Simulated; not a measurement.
# linear Li chain: how converged is the conductance?, part 2 of 4

How cheap may the settings be?

DFT PBE, plane waves, PAW; relaxation of a chain's period (the session's first sound run).

So far. Step 2 (The relaxed wire): The cell's length comes to 3.011 Å with no moment. That is +26 % against the start, more than a small adjustment.

## (3) The open system, lattice sites 14, setting base run

This step: DFT PBE, plane waves, PAW; transmission of a junction in a chain.

System of this step: linear Li chain, one bond stretched by 0.9 Å. The cell holds 14 atoms: 14 Li. Its edges and angles: a = 7.500 Å, b = 7.500 Å, c = 43.060 Å, α = 90.0°, β = 90.0°, γ = 90.0°. Vacuum lies along a and b. The structure's axis is c.

The base run has 14 atoms, a box of 7.5 Å, 420 eV and a smearing of 0.05 eV. The cell is read as a scatterer between two semi-infinite leads, named by two sites one period apart, and the states in its potential are matched to the leads' at each energy.

The input, input.yaml:

```yaml
crystal:
  lattice:
    - [7.5, 0.0, 0.0]
    - [0.0, 7.5, 0.0]
    - [0.0, 0.0, 43.0598039439]
  atoms:
    - { symbol: Li, position: [0.5, 0.5, 0.0] }
    - { symbol: Li, position: [0.5, 0.5, 0.069935631] }
    - { symbol: Li, position: [0.5, 0.5, 0.139871262] }
    - { symbol: Li, position: [0.5, 0.5, 0.209806894] }
    - { symbol: Li, position: [0.5, 0.5, 0.279742525] }
    - { symbol: Li, position: [0.5, 0.5, 0.349678156] }
    - { symbol: Li, position: [0.5, 0.5, 0.419613787] }
    - { symbol: Li, position: [0.5, 0.5, 0.510450582] }
    - { symbol: Li, position: [0.5, 0.5, 0.580386213] }
    - { symbol: Li, position: [0.5, 0.5, 0.650321844] }
    - { symbol: Li, position: [0.5, 0.5, 0.720257475] }
    - { symbol: Li, position: [0.5, 0.5, 0.790193106] }
    - { symbol: Li, position: [0.5, 0.5, 0.860128738] }
    - { symbol: Li, position: [0.5, 0.5, 0.930064369] }
kpoints:
  mp_grid: { grid: [1, 1, 3] }
scf:
  occupations: { method: fermi_dirac, width: 0.05 }
hamiltonian:
  xc: pbe
output:
  transmission:
    e_range: [-2, 2]
    de: 0.035
    kmesh: [1, 1]
    reduced_basis: true
    leads: [[13, 0]]
  write_potential: true
  write_density: true
  volumetric_format: npy
```

Launch:

```console
> dft run input.yaml --threads 4 --pin off --max-ram 8192MiB --backend cpu --events-out ev --progress --plain --runs-dir out
```

Numbers of over 12 decimals in the logs are rounded to 6 here.

Output:

```text
[...]
Crystal: 14 atoms, lattice volume = 2422.114 Å³
Basis set: ecut = 420 eV, 47335 PW (Γ)
Bands: 35, of which v1, the nominal top of the filled ones, is band 21 counted from 1 (20 counted from 0)
Symmetry: 16 space group operations
[...]
k-points: 2 of 3
[...]
SCF iter   1: F=—  HF=-2852.082561 eV  |F-HF|=—  |Δ(HF+E_count)|=         —  Δρ=9.58e-4  dr2=5.28e-1  ethr=1.77e-3  ⟨swp⟩=20.5  Hψ=644  notcnv=0  defer=2
[...]
SCF iter   8: F=-2852.052632 eV  HF=-2852.052632 eV  |F-HF|=1.88e-8  |Δ(HF+E_count)|=   4.91e-8  Δρ=5.59e-7  dr2=2.21e-8  ethr=2.38e-10  ⟨swp⟩=28.0  Hψ=495  notcnv=0
SCF 1 converged in 8 iterations: F = -2852.052632 eV  dr2 = 2.21e-8
[...]
transmission: 54 of 324 steps passed
transmission: 108 of 324 steps passed
[...]
transmission: 324 of 324 steps passed
WARN: The input density's exchange-correlation potential varies sharply where the density is thin. Do not read a vacuum level from v_tot or v_xc, or from such a field of the output density. On a cell that repeats whose density bears no net charge and no dipole along the vacuum's axis use v_es (v_loc + v_h of the components); under efield.dipole_correction with no amplitude use v_es + v_field, which holds any external [...]
SCF converged after 8 iterations
Free energy (F): -2852.052632 eV
[...]
Internal energy: -2851.970979 eV  (E = F + TS)
E sigma→0 (E₀):  -2852.011805 eV
Entropy (-TS):   -0.081653 eV (-5.832 meV/atom)
Fermi energy:    -2.789758 eV
[...]
--- Band table (eV) ---
  k-point 0: bands = [... 17 lower, -3.3058, -3.2614, -3.0030, -2.9605, -2.6040, -2.5552, -2.1232, -2.0853, ... 10 higher]
  k-point 1: bands = [... 17 lower, -3.3555, -3.1980, -3.0912, -2.8594, -2.7227, -2.4286, -2.2646, -1.9423, ... 10 higher]
--- Transmission ---
  basis      : 497 plane waves across, 54 finite elements along
  points     : 1, standing for a mesh of 1 x 1
  filling    : by the input's occupations and mesh, since the crystals that have channels conduct as metals do. If one of these is a semiconductor, that mesh has misplaced its level
  energies   : 115 from -2.000000 to 1.990000 eV about the Fermi level, 0.035000 eV apart; the leads are filled to 0.000000 eV, and channels, transmission and decay are at -0.005000 eV
  crystal 0  : Li1, at the sites [13, 0], period 3.0114 Å, over 42.16 Å; its Hamiltonian steps by up to 1.4 meV
    offset         : up to 0.0000 Å between an atom of the period and one for which it stands
    filled         : 2.3 meV over the level at which it is neutral
    channels       : 1.000000e0 a spin
    conductance    : 1.3774e14 S/m² at 300 K; may be off by some 0.0 % by where its bands' edges are placed, 0.0 % from the distance to neutral
  junction   : crystal 0 to crystal 0, -1.51 to 38.54 Å
    transmission   : 9.171649e-1 a spin
    error estimate : 2.999842e-4 a spin from the reduction of the transverse basis, at the most 1.338828e-3 at 1.815000 eV
    conductance    : 1.2595e14 S/m² at 300 K (1.2593e14 on every other energy)
    error estimate : 0.0 % from the energy spacing and 0.0 % from band edges of the leads and from resonances (wavevectors taken as independent; lower de), 0.0 % from the reduction of the transverse basis, 0.0 % from the steps of its leads' Hamiltonians or their offsets (lay more layers), 0.0 % from the distance to neutral
    resistance     : 6.7982e-4 Ω µm² beyond half of each lead's own
```

It took 25 s on 4 threads of Intel Xeon Platinum 8259CL at 2.50GHz (Skylake/Cascade Lake), shared host; peak memory 1.8 GiB; 86 s of CPU time.

Numbers from this step:

```
energy at zero smearing                                      : -2852.0118 eV
transmission at the energy nearest the Fermi level, one spin : 0.9172
channels at the energy nearest the Fermi level, one spin     : 1
step of the lead's Hamiltonian                               : 1.4 meV
conductance of the lead as this run defines it               : 1.0000 G₀
conductance of the junction                                  : 0.9144 G₀
```

Transmission, one spin against energy, zero at the Fermi level:

energy (eV), transmission, one spin and a bar:
```
   -2.000       0.00 
   -1.790       0.00 
   -1.615       0.00 
   -1.405       0.00 
   -1.195       0.00 
   -0.985       0.00 
   -0.810       0.00 
   -0.600       0.61 ##################
   -0.390       0.78 #######################
   -0.215       0.85 ##########################
   -0.005       0.92 ############################
    0.205       0.89 ###########################
    0.415       0.90 ###########################
    0.590       0.93 ############################
    0.800       0.96 #############################
    1.010       0.99 ##############################
    1.115       1.00 ##############################
    1.185       1.00 ##############################
    1.395       0.00 
    1.605       0.00 
    1.815       0.56 #################
```

Open channels of the lead, one spin against energy, zero at the Fermi level:

```
energy (eV)  open channels of the lead, one spin
     -0.810                                    0
     -0.600                                    1
     -0.390                                    1
     -0.215                                    1
     -0.005                                    1
      0.205                                    1
      0.415                                    1
      0.590                                    1
      0.800                                    1
      1.010                                    1
      1.185                                    1
      1.395                                    0
      1.605                                    0
      1.815                                    2
```

By hand: the program gives 1.2595 × 10^14 S/m² over the cell's cross-section of 56.25 Å² = 5.625 × 10^-19 m², so one cell conducts 7.085 × 10^-5 S. Divided by G0 = 2e²/h = 7.748 × 10^-5 S this is 0.914 G0, a resistance of 14.1 kΩ.

The conductance is 0.914 G₀, with 1 channel a spin open in the lead. The lead's Hamiltonian steps by 1.4 meV, which the program lets pass, though it counts in the error estimate.

## (4) The open system, lattice sites 8, k-mesh 1×1×5

System of this step: linear Li chain, one bond stretched by 0.9 Å. The cell holds 8 atoms: 8 Li. Its edges and angles: a = 7.500 Å, b = 7.500 Å, c = 24.991 Å, α = 90.0°, β = 90.0°, γ = 90.0°. Vacuum lies along a and b. The structure's axis is c.

From the base run, the number of lead atoms is changed: the potential has to level off between the scatterer and its image for the ends to act as leads. Against the base run, the mesh along the wire has 5 points against 3.

The input, input.yaml:

```yaml
crystal:
  lattice:
    - [7.5, 0.0, 0.0]
    - [0.0, 7.5, 0.0]
    - [0.0, 0.0, 24.9913165394]
  atoms:
    - { symbol: Li, position: [0.5, 0.5, 0.0] }
    - { symbol: Li, position: [0.5, 0.5, 0.120498436] }
    - { symbol: Li, position: [0.5, 0.5, 0.240996873] }
    - { symbol: Li, position: [0.5, 0.5, 0.361495309] }
    - { symbol: Li, position: [0.5, 0.5, 0.518006254] }
    - { symbol: Li, position: [0.5, 0.5, 0.638504691] }
    - { symbol: Li, position: [0.5, 0.5, 0.759003127] }
    - { symbol: Li, position: [0.5, 0.5, 0.879501564] }
kpoints:
  mp_grid: { grid: [1, 1, 5] }
scf:
  occupations: { method: fermi_dirac, width: 0.05 }
hamiltonian:
  xc: pbe
output:
  transmission:
    e_range: [-2, 2]
    de: 0.035
    kmesh: [1, 1]
    reduced_basis: true
    leads: [[7, 0]]
  write_potential: true
  write_density: true
  volumetric_format: npy
```

Output:

```text
[...]
Crystal: 8 atoms, lattice volume = 1405.762 Å³
Basis set: ecut = 420 eV, 27523 PW (Γ)
Bands: 20, of which v1, the nominal top of the filled ones, is band 12 counted from 1 (11 counted from 0)
Symmetry: 16 space group operations
[...]
k-points: 3 of 5
[...]
SCF iter   1: F=—  HF=-1629.718770 eV  |F-HF|=—  |Δ(HF+E_count)|=         —  Δρ=1.05e-3  dr2=2.42e-1  ethr=1.77e-3  ⟨swp⟩=9.0  Hψ=383  notcnv=0
[...]
SCF iter   7: F=-1629.694596 eV  HF=-1629.694596 eV  |F-HF|=1.35e-7  |Δ(HF+E_count)|=   2.69e-6  Δρ=1.53e-6  dr2=7.92e-8  ethr=4.17e-10  ⟨swp⟩=7.7  Hψ=265  notcnv=0
SCF 1 converged in 7 iterations: F = -1629.694596 eV  dr2 = 7.92e-8
[...]
transmission: 32 of 192 steps passed
transmission: 64 of 192 steps passed
[...]
transmission: 192 of 192 steps passed
[...]
SCF converged after 7 iterations
Free energy (F): -1629.694596 eV
[...]
Internal energy: -1629.648058 eV  (E = F + TS)
E sigma→0 (E₀):  -1629.671327 eV
Entropy (-TS):   -0.046538 eV (-5.817 meV/atom)
Fermi energy:    -2.787629 eV
[...]
--- Band table (eV) ---
  k-point 0: bands = [... 8 lower, -3.5262, -3.3659, -3.2929, -2.8222, -2.7582, -2.0190, -1.9662, -1.4293, ... 4 higher]
  k-point 1: bands = [... 8 lower, -3.5204, -3.4010, -3.2434, -2.9233, -2.6456, -2.1616, -1.8266, -1.4607, ... 4 higher]
  k-point 2: bands = [... 8 lower, -3.5069, -3.4396, -3.1625, -3.0326, -2.5018, -2.3199, -1.6756, -1.5478, ... 4 higher]
--- Transmission ---
  basis      : 497 plane waves across, 32 finite elements along
  points     : 1, standing for a mesh of 1 x 1
[...]
filled         : 0.5 meV under the level at which it is neutral
    channels       : 1.000000e0 a spin
[...]
junction   : crystal 0 to crystal 0, -1.51 to 20.47 Å
    transmission   : 9.169933e-1 a spin
[...]
conductance    : 1.2612e14 S/m² at 300 K (1.2611e14 on every other energy)
[...]
resistance     : 6.6910e-4 Ω µm² beyond half of each lead's own
```

It took 14 s on 4 threads; peak memory 1.1 GiB; 46 s of CPU time.

The run finished; it serves as a test, and its numbers are not taken as the result.

## (5) The open system, lattice sites 10, k-mesh 1×1×4

System of this step: linear Li chain, one bond stretched by 0.9 Å. The cell holds 10 atoms: 10 Li. Its edges and angles: a = 7.500 Å, b = 7.500 Å, c = 31.014 Å, α = 90.0°, β = 90.0°, γ = 90.0°. Vacuum lies along a and b. The structure's axis is c.

From the base run, the number of lead atoms is changed: the potential has to level off between the scatterer and its image for the ends to act as leads. Against the base run, the mesh along the wire has 4 points against 3.

The input, input.yaml:

```yaml
crystal:
  lattice:
    - [7.5, 0.0, 0.0]
    - [0.0, 7.5, 0.0]
    - [0.0, 0.0, 31.0141456742]
  atoms:
    - { symbol: Li, position: [0.5, 0.5, 0.0] }
    - { symbol: Li, position: [0.5, 0.5, 0.097098098] }
    - { symbol: Li, position: [0.5, 0.5, 0.194196197] }
    - { symbol: Li, position: [0.5, 0.5, 0.291294295] }
    - { symbol: Li, position: [0.5, 0.5, 0.388392393] }
    - { symbol: Li, position: [0.5, 0.5, 0.514509508] }
    - { symbol: Li, position: [0.5, 0.5, 0.611607607] }
    - { symbol: Li, position: [0.5, 0.5, 0.708705705] }
    - { symbol: Li, position: [0.5, 0.5, 0.805803803] }
    - { symbol: Li, position: [0.5, 0.5, 0.902901902] }
kpoints:
  mp_grid: { grid: [1, 1, 4] }
scf:
  occupations: { method: fermi_dirac, width: 0.05 }
hamiltonian:
  xc: pbe
output:
  transmission:
    e_range: [-2, 2]
    de: 0.035
    kmesh: [1, 1]
    reduced_basis: true
    leads: [[9, 0]]
  write_potential: true
  write_density: true
  volumetric_format: npy
```

Output:

```text
[...]
Crystal: 10 atoms, lattice volume = 1744.546 Å³
Basis set: ecut = 420 eV, 34127 PW (Γ)
Bands: 25, of which v1, the nominal top of the filled ones, is band 15 counted from 1 (14 counted from 0)
Symmetry: 16 space group operations
[...]
k-points: 3 of 4
[...]
basis      : 497 plane waves across, 39 finite elements along
  points     : 1, standing for a mesh of 1 x 1
[...]
filled         : 2.8 meV over the level at which it is neutral
    channels       : 1.000000e0 a spin
[...]
junction   : crystal 0 to crystal 0, -1.51 to 26.50 Å
    transmission   : 9.171544e-1 a spin
[...]
conductance    : 1.2607e14 S/m² at 300 K (1.2605e14 on every other energy)
[...]
resistance     : 6.7251e-4 Ω µm² beyond half of each lead's own
[key lines of the parts left out:]
SCF converged after 8 iterations
Free energy (F): -2037.147046 eV
Fermi energy:    -2.788754 eV
```

The job ended after 20 s (4 threads; peak memory 1.5 GiB).

Side by side:

```
                                                    quantity  unsound run  this run  difference
transmission at the energy nearest the Fermi level, one spin      0.91699   0.91715     -1.6e-4
                        step of the lead's Hamiltonian (meV)         15.1       5.8         9.3
                            conductance of the junction (G₀)      0.91561   0.91525      3.6e-4
```

The two runs differ clearly in the step of the lead's Hamiltonian: 15.1 meV against 5.8 meV.

Transmission, one spin against energy, zero at the Fermi level:

```
energy (eV)  transmission, one spin
     -2.000                       0
     -1.790                       0
     -1.615                       0
     -1.405                       0
     -1.195                       0
     -0.985                       0
     -0.810                       0
     -0.600                   0.608
     -0.390                   0.771
     -0.215                   0.860
     -0.005                   0.917
      0.205                   0.897
      0.415                   0.891
      0.590                   0.923
      0.800                   0.965
      1.010                   0.992
      1.115                   1.000
      1.185                   0.997
      1.395                       0
      1.605                       0
      1.815                   0.553
```

The conductance is 0.915 G₀, with 1 channel a spin open in the lead. The conductance lies +0.1 % from that of the first transmission run. The lead's Hamiltonian steps by 5.8 meV, which the program lets pass, though it counts in the error estimate.

## (6) Transmission, lattice sites 22, k-mesh 1×1×2

System of this step: linear Li chain, one bond stretched by 0.9 Å. The cell holds 22 atoms: 22 Li. Cell: a = 7.500 Å, b = 7.500 Å, c = 67.151 Å, α = 90.0°, β = 90.0°, γ = 90.0°. Vacuum lies along a and b. The structure's axis is c.

From the base run, the number of lead atoms is changed: the potential has to level off between the scatterer and its image for the ends to act as leads. Against the base run, the mesh along the wire has 2 points against 3.

The input, input.yaml:

```yaml
crystal:
  lattice:
    - [7.5, 0.0, 0.0]
    - [0.0, 7.5, 0.0]
    - [0.0, 0.0, 67.1511204832]
  atoms:
    - { symbol: Li, position: [0.5, 0.5, 0.0] }
    - { symbol: Li, position: [0.5, 0.5, 0.044845336] }
    - { symbol: Li, position: [0.5, 0.5, 0.089690672] }
    - { symbol: Li, position: [0.5, 0.5, 0.134536008] }
    - { symbol: Li, position: [0.5, 0.5, 0.179381344] }
    - { symbol: Li, position: [0.5, 0.5, 0.22422668] }
    - { symbol: Li, position: [0.5, 0.5, 0.269072017] }
    - { symbol: Li, position: [0.5, 0.5, 0.313917353] }
    - { symbol: Li, position: [0.5, 0.5, 0.358762689] }
    - { symbol: Li, position: [0.5, 0.5, 0.403608025] }
    - { symbol: Li, position: [0.5, 0.5, 0.448453361] }
    - { symbol: Li, position: [0.5, 0.5, 0.506701303] }
    - { symbol: Li, position: [0.5, 0.5, 0.551546639] }
    - { symbol: Li, position: [0.5, 0.5, 0.596391975] }
    - { symbol: Li, position: [0.5, 0.5, 0.641237311] }
    - { symbol: Li, position: [0.5, 0.5, 0.686082647] }
    - { symbol: Li, position: [0.5, 0.5, 0.730927983] }
    - { symbol: Li, position: [0.5, 0.5, 0.77577332] }
    - { symbol: Li, position: [0.5, 0.5, 0.820618656] }
    - { symbol: Li, position: [0.5, 0.5, 0.865463992] }
    - { symbol: Li, position: [0.5, 0.5, 0.910309328] }
    - { symbol: Li, position: [0.5, 0.5, 0.955154664] }
kpoints:
  mp_grid: { grid: [1, 1, 2] }
scf:
  occupations: { method: fermi_dirac, width: 0.05 }
hamiltonian:
  xc: pbe
output:
  transmission:
    e_range: [-2, 2]
    de: 0.035
    kmesh: [1, 1]
    reduced_basis: true
    leads: [[21, 0]]
  write_potential: true
  write_density: true
  volumetric_format: npy
```

Output:

```text
[...]
Crystal: 22 atoms, lattice volume = 3777.251 Å³
Basis set: ecut = 420 eV, 73913 PW (Γ)
Bands: 55, of which v1, the nominal top of the filled ones, is band 33 counted from 1 (32 counted from 0)
Symmetry: 16 space group operations
[...]
k-points: 2
[...]
basis      : 497 plane waves across, 83 finite elements along
  points     : 1, standing for a mesh of 1 x 1
[...]
filled         : 1.7 meV over the level at which it is neutral
    channels       : 1.000000e0 a spin
[...]
junction   : crystal 0 to crystal 0, -1.51 to 62.63 Å
    transmission   : 9.172708e-1 a spin
[...]
conductance    : 1.2586e14 S/m² at 300 K (1.2583e14 on every other energy)
[...]
resistance     : 6.8542e-4 Ω µm² beyond half of each lead's own
[key lines of the parts left out:]
SCF converged after 8 iterations
Free energy (F): -4481.864174 eV
Fermi energy:    -2.791066 eV
```

Elapsed: 46 s, on 4 threads; peak memory 3.2 GiB; 2.7 min of CPU time.

Transmission, one spin against energy, zero at the Fermi level:

```
energy (eV)  transmission, one spin
     -2.000                       0
     -1.790                       0
     -1.615                       0
     -1.405                       0
     -1.195                       0
     -0.985                       0
     -0.810                       0
     -0.600                   0.606
     -0.390                   0.777
     -0.215                   0.855
     -0.005                   0.917
      0.205                   0.887
      0.415                   0.899
      0.590                   0.925
      0.800                   0.962
      1.010                   0.992
      1.115                   1.000
      1.185                   0.997
      1.395                       0
      1.605                       0
      1.815                   0.558
```

The conductance is 0.914 G₀, with 1 channel a spin open in the lead. The conductance lies -0.1 % from that of the first transmission run. The lead's Hamiltonian steps by 0.2 meV, which the program lets pass, though it counts in the error estimate.

(Continued in part 3 of 4.)

[Logs are printed without paths, hosts, clocks, repeated set-up lines and the standing remarks that a program may print on its own settings, such as how far it seeks lower states.]

[Hosts, paths, dates, database ids (printed as entryN), source tags and the programs' standing remarks are cut or masked in the printed files.]
